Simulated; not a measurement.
# B on Au(111): change of the work function, part 4 of 5

How does B on the fcc site change the work function of Au(111) as the layer fills?

Plane-wave DFT, PBE, built-in PAW (the session's first sound run).

So far, work function, upper face (eV): step 2 (the clean slab) 5.16; step 3 (37 atoms, coverage 0.111 ML, cell 3x3) 5.19; step 4 (17 atoms, coverage 0.25 ML, cell 2x2) 5.14.

### Step 5. Adsorbate added, k-mesh 6×6×1, coverage 0.5 ML

System of this step: BAu8 (B/Au(111)). The cell holds 18 atoms: 16 Au and 2 B. Its edges and angles: a = 5.770 Å, b = 5.770 Å, c = 26.729 Å, α = 90.0°, β = 90.0°, γ = 60.0°. Vacuum lies along c.

Another coverage, to see how the dipoles act on each other as their distance changes.

Contents of input.yaml:

```yaml
crystal:
  lattice:
    - [5.7699913344, 0.0, 0.0]
    - [2.8849956672, 4.9969590752, 0.0]
    - [0.0, 0.0, 26.7293090083]
  atoms:
    - { symbol: Au, position: [0.0, 0.0, 0.3367090409] }
    - { symbol: Au, position: [0.1666666667, 0.1666666667, 0.4248366127] }
    - { symbol: Au, position: [0.3333333333, 0.3333333333, 0.5160101482] }
    - { symbol: Au, position: [0.0, 0.0, 0.6095215355] }
    - { symbol: Au, position: [0.0, 0.5, 0.3367090409] }
    - { symbol: Au, position: [0.1666666667, 0.6666666667, 0.4248366127] }
    - { symbol: Au, position: [0.3333333333, 0.8333333333, 0.5160101482] }
    - { symbol: Au, position: [0.0, 0.5, 0.6095215355] }
    - { symbol: Au, position: [0.5, 0.0, 0.3367090409] }
    - { symbol: Au, position: [0.6666666667, 0.1666666667, 0.4248366127] }
    - { symbol: Au, position: [0.8333333333, 0.3333333333, 0.5160101482] }
    - { symbol: Au, position: [0.5, 0.0, 0.6095215355] }
    - { symbol: Au, position: [0.5, 0.5, 0.3367090409] }
    - { symbol: Au, position: [0.6666666667, 0.6666666667, 0.4248366127] }
    - { symbol: Au, position: [0.8333333333, 0.8333333333, 0.5160101482] }
    - { symbol: Au, position: [0.5, 0.5, 0.6095215355] }
    - { symbol: B, position: [0.1666666667, 0.1666666667, 0.6632909591] }
    - { symbol: B, position: [0.6666666667, 0.1666666667, 0.6632909591] }
kpoints:
  mp_grid: { grid: [6, 6, 1] }
hamiltonian:
  xc: pbe
scf:
  occupations: { method: fermi_dirac, width: 0.1 }
  convergence: { dr2_threshold: 1.0e-08 }
efield:
  axis: 3
  dipole_correction: true
  ramp_position: 0.97
  ramp_width: 0.06
relax:
  f_tol: 0.02
  max_steps: 60
  constraints: [{ sites: [0, 1, 4, 5, 8, 9, 12, 13] }]
output:
  bader: true
  dos: { projected: true, e_range: [-8, 4] }
  write_potential: true
  write_density: true
  volumetric_format: npy
```

Run with:

```
dft run input.yaml --threads 4 --pin off --max-ram 12288MiB --backend cpu --events-out ev --progress --plain --runs-dir out
```

Numbers of over 12 decimals in the logs are rounded to 6 here.

What it wrote:

```text
[...]
Crystal: 18 atoms, lattice volume = 770.670 Å³
Basis set: ecut = 420 eV, 15125 PW (Γ), exchange–correlation on 80×80×360 points (8 copies of the dense FFT grid, shifted against one another)
Bands: 186, of which v1, the nominal top of the filled ones, is band 155 counted from 1 (154 counted from 0)
Symmetry: 4 space group operations
[...]
2     Au     -0.0252     0.0000
     3     Au     -0.2934     0.0051
     4     Au     -0.0244     0.0000
     5     Au      0.0305     0.0000
     6     Au     -0.0549     0.0000
     7     Au     -0.2278     0.0040
[...]
14     Au     -0.0549     0.0000
    15     Au     -0.2278     0.0040
    16      B      0.5950     0.0091
    17      B      0.5950     0.0091
  estimated error of the sums over rays = 4.3e-4 e
[key lines of the parts left out:]
SCF converged after 8 iterations
Free energy (F): -210695.282937 eV
Fermi energy:    4.455668 eV
Dipole field:    D = 0.024220 V/Å  (p = 0.103155 e·Å, saw-weighted, corrected)
Work function:   Φ+ = 4.5568 eV   Φ− = 5.2042 eV
```

It took 14 min on 4 threads of Arm Neoverse V1, shared host; peak memory 3.9 GiB; 56 min of CPU time.

Relaxation path:

```
step  energy less that of the first step (eV)  largest force component (eV/Å)
   1                                   0.0000                          1.0679
   2                                  -0.1858                          1.0925
   3                                  -0.2186                          1.5364
   4                                  -0.4099                          0.2055
   5                                  -0.4973                          0.3477
   6                                  -0.6857                          0.6660
   7                                  -1.0295                          0.8617
   8                                  -1.4038                          0.7906
   9                                  -1.6975                          0.4854
  10                                  -1.8339                          0.2030
  11                                  -1.8682                          0.0188
  12                                  -1.8689                          0.0164
```

Forces are held to the 4 operations that the run works with; a distortion that breaks them can't arise in this run.

The atoms that moved most (Å):

```
atom     dx      dy      dz  length
 Au4  0.000  -0.523   1.309   1.410
Au12  0.000  -0.523   1.309   1.410
 B18  0.000   0.097  -0.264   0.281
 B17  0.000   0.097  -0.264   0.281
Au15  0.000   0.030   0.116   0.120
 Au7  0.000   0.030   0.116   0.120
 Au8  0.000  -0.022  -0.116   0.118
Au16  0.000  -0.022  -0.116   0.118
```

The relaxed structure:

```xyz
18
Lattice="5.7700 0.0000 0.0000 2.8850 4.9970 0.0000 0.0000 0.0000 26.7293" Properties=species:S:1:pos:R:3
Au    0.0000    0.0000    9.0000
Au    1.4425    0.8328   11.3556
Au    2.8850    1.6638   13.7988
Au    0.0000   -0.5233   17.6014
Au    1.4425    2.4985    9.0000
Au    2.8850    3.3313   11.3556
Au    4.3275    4.1937   13.9089
Au    1.4425    2.4763   16.1763
Au    2.8850    0.0000    9.0000
Au    4.3275    0.8328   11.3556
Au    5.7700    1.6638   13.7988
Au    2.8850   -0.5233   17.6014
Au    4.3275    2.4985    9.0000
Au    5.7700    3.3313   11.3556
Au    7.2125    4.1937   13.9089
Au    4.3275    2.4763   16.1763
B     1.4425    0.9301   17.4658
B     4.3275    0.9301   17.4658
```

The relaxation took 12 steps and lowered the energy by 1.9 eV; the largest force on the free atoms ends at 0.016 eV/Å.

The covered face has 4.56 eV, -0.60 eV against the clean one; the bare back face has moved by +0.11 eV, a measure of how thin the slab is. The added atoms end 0.1 Å under the highest substrate atom on average, so this is no overlayer any more.

### Step 6. Adsorbate added, k-mesh 12×12×1, coverage 1 ML

System of this step: BAu4 (B/Au(111)). The cell holds 5 atoms: 4 Au and 1 B. Its edges and angles: a = 2.885 Å, b = 2.885 Å, c = 26.729 Å, α = 90.0°, β = 90.0°, γ = 60.0°. Vacuum lies along c.

Another coverage, to see how the dipoles act on each other as their distance changes.

input.yaml, the sections that differ from step 5:

```yaml
crystal:
  lattice:
    - [2.8849956672, 0.0, 0.0]
    - [1.4424978336, 2.4984795376, 0.0]
    - [0.0, 0.0, 26.7293090083]
  atoms:
    - { symbol: Au, position: [0.0, 0.0, 0.3367090409] }
    - { symbol: Au, position: [0.3333333333, 0.3333333333, 0.4248366127] }
    - { symbol: Au, position: [0.6666666667, 0.6666666667, 0.5160101482] }
    - { symbol: Au, position: [0.0, 0.0, 0.6095215355] }
    - { symbol: B, position: [0.3333333333, 0.3333333333, 0.6632909591] }
kpoints:
  mp_grid: { grid: [12, 12, 1] }
relax:
  f_tol: 0.02
  max_steps: 60
  constraints: [{ sites: [0, 1] }]
output:
  bader: true
  write_potential: true
  write_density: true
  volumetric_format: npy
# hamiltonian, scf, efield: as in step 5
```

What it wrote:

```text
[...]
Crystal: 5 atoms, lattice volume = 192.668 Å³
Basis set: ecut = 420 eV, 3761 PW (Γ), exchange–correlation on 40×40×360 points (8 copies of the dense FFT grid, shifted against one another)
Bands: 48, of which v1, the nominal top of the filled ones, is band 40 counted from 1 (39 counted from 0)
Symmetry: 6 space group operations
[...]
- { symbol: Au, position: [0.666667, 0.666667, 0.516821] }
[...]
- { symbol: B, position: [0.333333, 0.333333, 0.663840] }
--- Bader charges: 5 sites ---
  site symbol  charge [e]  shift [e]
     0     Au     -0.0232     0.0000
     1     Au      0.0242     0.0000
     2     Au     -0.0620     0.0000
     3     Au     -0.2710     0.0036
     4      B      0.3320     0.0036
  estimated error of the sums over rays = 3.1e-4 e
[key lines of the parts left out:]
SCF converged after 9 iterations
Free energy (F): -52749.669005 eV
Fermi energy:    4.536521 eV
Dipole field:    D = -0.018130 V/Å  (p = -0.019303 e·Å, saw-weighted, corrected)
Work function:   Φ+ = 5.6181 eV   Φ− = 5.1335 eV
```

Run time: 26 s. Hardware: 4 threads; peak memory 0.58 GiB; 1.7 min of CPU time.

The steps of the relaxation:

```
step  energy less that of the first step (eV)  largest force component (eV/Å)
   1                                   0.0000                          0.2840
   2                                  -0.0025                          0.1345
   3                                  -0.0067                          0.0504
   4                                  -0.0070                          0.0048
```

Forces are held to the 6 operations that the run works with; a distortion that breaks them can't arise in this run.

The atoms that moved most (Å):

```
atom     dx     dy     dz  length
 Au4  0.000  0.000  0.061   0.061
 Au3  0.000  0.000  0.022   0.022
  B5  0.000  0.000  0.015   0.015
```

Final coordinates:

```cif
data_structure
_symmetry_space_group_name_H-M 'P 1'
_symmetry_Int_Tables_number 1
_cell_length_a 2.8850
_cell_length_b 2.8850
_cell_length_c 26.7293
_cell_angle_alpha 90.000
_cell_angle_beta 90.000
_cell_angle_gamma 60.000
_cell_volume 192.67
loop_
_atom_site_label
_atom_site_type_symbol
_atom_site_fract_x
_atom_site_fract_y
_atom_site_fract_z
_atom_site_occupancy
Au1 Au 0.00000 0.00000 0.33671 1
Au2 Au 0.33333 0.33333 0.42484 1
Au3 Au 0.66667 0.66667 0.51682 1
Au4 Au 0.00000 0.00000 0.61181 1
B5 B 0.33333 0.33333 0.66384 1
```

The relaxation took 4 steps and lowered the energy by 0.0070 eV; the largest force on the free atoms ends at 0.0048 eV/Å.

The covered face has 5.62 eV, +0.46 eV against the clean one; the bare back face has moved by +0.04 eV, a measure of how thin the slab is.

### Step 7. Work function against coverage

This step: plane-wave DFT, PBE, built-in PAW; work function against coverage.

The runs are now put side by side.

This step gave:

```yaml
work_function_of_the_clean_face: 5.161 eV
largest_change_of_the_work_function: -0.6044 eV
```

Table of work function of the covered face by coverage:

```
coverage (adsorbates/nm²)  work function of the covered face (eV)
                     0.00                                    5.16
                     1.54                                    5.19
                     3.47                                    5.14
                     6.94                                    4.56
                    13.87                                    5.62
```

The dipole per adsorbate comes from the change of the cell's dipole. Coverage, by row:

```
coverage (1/nm²)  coverage (ML)  work function (eV)  change (eV)  dipole per adsorbate, positive end outwards (debye)  mean height of the added atoms over the highest substrate atom (Å)
           1.541         0.1111               5.186      0.02457                                                0.089                                                              0.8909
           3.468           0.25               5.139     -0.02183                                                0.083                                                               1.044
           6.937            0.5               4.557      -0.6044                                                0.275                                                             -0.1357
           13.87              1               5.618       0.4569                                               -0.079                                                               1.391
```

### Step 8. The slab at 0.25 ML, atoms frozen

This step: plane-wave DFT, PBE, built-in PAW.

System of this step: BAu16 (B/Au(111)). The cell holds 17 atoms: 16 Au and 1 B. Its edges and angles: a = 5.770 Å, b = 5.770 Å, c = 26.729 Å, α = 90.0°, β = 90.0°, γ = 60.0°. Vacuum lies along c.

To see where the charge goes, the covered slab, the bare substrate and the adsorbate layer are each run at the same frozen positions and on the same grid.

Contents of input.yaml:

```yaml
crystal:
  lattice:
    - [5.7699913344, 0.0, 0.0]
    - [2.8849956672, 4.9969590752, 0.0]
    - [0.0, 0.0, 26.7293090083]
  atoms:
    - { symbol: Au, position: [0.0, 0.0, 0.3367090409] }
    - { symbol: Au, position: [0.1666666667, 0.1666666667, 0.4248366127] }
    - { symbol: Au, position: [0.3327668565, 0.3327668565, 0.5158080035] }
    - { symbol: Au, position: [-0.0067461284, -0.0067461284, 0.6131928234] }
    - { symbol: Au, position: [0.0, 0.5, 0.3367090409] }
    - { symbol: Au, position: [0.1666666667, 0.6666666667, 0.4248366127] }
    - { symbol: Au, position: [0.3327668565, 0.834466287, 0.5158080035] }
    - { symbol: Au, position: [-0.0067461284, 0.5134922568, 0.6131928234] }
    - { symbol: Au, position: [0.5, 0.0, 0.3367090409] }
    - { symbol: Au, position: [0.6666666667, 0.1666666667, 0.4248366127] }
    - { symbol: Au, position: [0.834466287, 0.3327668565, 0.5158080035] }
    - { symbol: Au, position: [0.5134922568, -0.0067461284, 0.6131928234] }
    - { symbol: Au, position: [0.5, 0.5, 0.3367090409] }
    - { symbol: Au, position: [0.6666666667, 0.6666666667, 0.4248366127] }
    - { symbol: Au, position: [0.8333333333, 0.8333333333, 0.5191991515] }
    - { symbol: Au, position: [0.5, 0.5, 0.6075811977] }
    - { symbol: B, position: [0.1666666667, 0.1666666667, 0.6522677076] }
kpoints:
  mp_grid: { grid: [6, 6, 1] }
hamiltonian:
  xc: pbe
scf:
  occupations: { method: fermi_dirac, width: 0.1 }
  convergence: { dr2_threshold: 1.0e-08 }
efield:
  axis: 3
  dipole_correction: true
  ramp_position: 0.97
  ramp_width: 0.06
output:
  write_potential: true
  write_density: true
  volumetric_format: npy
```

What it wrote:

```text
[...]
Crystal: 17 atoms, lattice volume = 770.670 Å³
Basis set: ecut = 420 eV, 15125 PW (Γ)
Bands: 185, of which v1, the nominal top of the filled ones, is band 154 counted from 1 (153 counted from 0)
Symmetry: 6 space group operations
[...]
k-points: 7 of 36 (time reversal used)
[...]
SCF iter   1: F=—  HF=-210540.792863 eV  |F-HF|=—  |Δ(HF+E_count)|=         —  Δρ=3.65e-3  dr2=1.73e0  ethr=1.77e-3  p=0.002 e·Å  D=3.86e-4 V/Å  ΔV_dip=-0.01 eV  dr2_dipole=2.21e-1  V_vac-E_F(+/−)=4.77/4.78 eV  ⟨swp⟩=6.7  Hψ=5218  notcnv=0  defer=72
[...]
SCF iter   9: F=-210540.736615 eV  HF=-210540.736615 eV  |F-HF|=3.49e-9  |Δ(HF+E_count)|=   1.83e-8  Δρ=6.77e-7  dr2=6.62e-9  ethr=3.26e-12  p=0.006 e·Å  D=1.36e-3 V/Å  ΔV_dip=-0.04 eV  dr2_dipole=1.33e-11  V_vac-E_F(+/−)=5.14/5.18 eV  ⟨swp⟩=17.9  Hψ=5808  notcnv=0
SCF 1 converged in 9 iterations: F = -210540.736615 eV  dr2 = 6.62e-9
[...]
SCF converged after 9 iterations
Free energy (F): -210540.736615 eV
[...]
Internal energy: -210540.522693 eV  (E = F + TS)
E sigma→0 (E₀):  -210540.629654 eV
Entropy (-TS):   -0.213922 eV (-12.584 meV/atom)
Fermi energy:    4.093721 eV
Dipole field:    D = 0.001360 V/Å  (p = 0.005792 e·Å, saw-weighted, corrected)
Work function:   Φ+ = 5.1393 eV   Φ− = 5.1757 eV
[...]
--- Band table (eV; the first three rows and the last of 7) ---
  k-point 0: bands = [... 150 lower, 3.8725, 3.8725, 4.4233, 4.6416, 4.6416, 5.0969, 5.0969, 5.1561, ... 27 higher]
  k-point 1: bands = [... 150 lower, 3.6359, 3.8182, 4.0725, 4.1473, 4.3097, 4.4117, 5.1119, 5.2317, ... 27 higher]
  k-point 2: bands = [... 150 lower, 3.1209, 3.7214, 3.9792, 4.2268, 4.2860, 4.7386, 5.0291, 5.2545, ... 27 higher]
  k-point 6: bands = [... 150 lower, 2.5834, 2.7825, 2.8821, 4.0968, 4.3041, 4.7254, 5.4990, 5.9032, ... 27 higher]
```

Elapsed: 44 s, on 4 threads; peak memory 3.1 GiB; 2.9 min of CPU time.

Numbers from this step:

- energy at zero smearing: -210540.6297 eV
- work function, upper face: 5.139 eV
- work function, lower face: 5.176 eV
- dipole along the normal: 0.005792 e·Å
- step between the vacuum levels: -0.03635 eV

The work function of the upper face is 5.14 eV.

### Step 9. The substrate of the 0.25 ML cell alone

System of this step: B/Au(111), substrate alone, atoms held. The cell holds 16 atoms: 16 Au. Cell: a = 5.770 Å, b = 5.770 Å, c = 26.729 Å, α = 90.0°, β = 90.0°, γ = 60.0°. Vacuum lies along c.

The second part, atoms unmoved.

input.yaml, as its differences from that of step 8:

```diff
@@ -22,3 +22,2 @@
     - { symbol: Au, position: [0.5, 0.5, 0.6075811977] }
-    - { symbol: B, position: [0.1666666667, 0.1666666667, 0.6522677076] }
 kpoints:
```

What it wrote:

```text
[...]
Crystal: 16 atoms, lattice volume = 770.670 Å³
Basis set: ecut = 420 eV, 15125 PW (Γ)
Bands: 183, of which v1, the nominal top of the filled ones, is band 152 counted from 1 (151 counted from 0)
Symmetry: 6 space group operations
[...]
k-points: 7 of 36 (time reversal used)
[...]
SCF iter   1: F=—  HF=-210386.637907 eV  |F-HF|=—  |Δ(HF+E_count)|=         —  Δρ=2.82e-3  dr2=1.11e0  ethr=1.77e-3  p=-0.002 e·Å  D=-5.58e-4 V/Å  ΔV_dip=0.01 eV  dr2_dipole=3.64e-2  V_vac-E_F(+/−)=4.67/4.65 eV  ⟨swp⟩=6.9  Hψ=5174  notcnv=0  defer=80
[...]
SCF iter  10: F=-210386.596560 eV  HF=-210386.596560 eV  |F-HF|=1.22e-9  |Δ(HF+E_count)|=   4.12e-8  Δρ=3.18e-7  dr2=5.28e-10  ethr=3.29e-12  p=-0.015 e·Å  D=-3.41e-3 V/Å  ΔV_dip=0.09 eV  dr2_dipole=4.44e-11  V_vac-E_F(+/−)=5.18/5.09 eV  ⟨swp⟩=16.4  Hψ=5243  notcnv=0
SCF 1 converged in 10 iterations: F = -210386.596560 eV  dr2 = 5.28e-10
[...]
SCF converged after 10 iterations
Free energy (F): -210386.596560 eV
[...]
Internal energy: -210386.339504 eV  (E = F + TS)
E sigma→0 (E₀):  -210386.468032 eV
Entropy (-TS):   -0.257056 eV (-16.066 meV/atom)
Fermi energy:    3.960057 eV
Dipole field:    D = -0.003409 V/Å  (p = -0.014517 e·Å, saw-weighted, corrected)
Work function:   Φ+ = 5.1822 eV   Φ− = 5.0911 eV
[...]
--- Band table (eV; the first three rows and the last of 7) ---
  k-point 0: bands = [... 148 lower, 3.9474, 3.9689, 3.9689, 3.9784, 4.9174, 4.9174, 4.9425, 5.2483, ... 27 higher]
  k-point 1: bands = [... 148 lower, 3.0158, 3.0897, 3.9512, 3.9611, 4.3798, 4.5231, 4.5386, 4.6004, ... 27 higher]
  k-point 2: bands = [... 148 lower, 2.1757, 3.1405, 3.6806, 3.9482, 3.9535, 4.5327, 4.5364, 5.2303, ... 27 higher]
  k-point 6: bands = [... 148 lower, 1.8719, 1.9965, 2.9099, 2.9126, 2.9433, 4.8115, 4.8238, 4.8523, ... 27 higher]
```

Wall time 44 s (4 threads); peak memory 3 GiB; 2.9 min of CPU time.

This step gave:

| Item | Value |
| --- | --- |
| energy at zero smearing | -210386.4680 eV |
| work function, upper face | 5.182 eV |
| work function, lower face | 5.091 eV |
| dipole along the normal | -0.01452 e·Å |
| step between the vacuum levels | 0.09110 eV |

The work function of the upper face is 5.18 eV.

[end of part 4 of 5]

[Logs are printed without paths, hosts, clocks, repeated set-up lines and the standing remarks that a program may print on its own settings, such as how far it seeks lower states.]

[Hosts, paths, dates, database ids (printed as entryN), source tags and the programs' standing remarks are cut or masked in the printed files.]

[Maps of the electrostatic potential energy from the program leave out the sawtooth potential of an applied field or a dipole correction, so their vacuum need not be flat; planar profiles and work functions include it.]
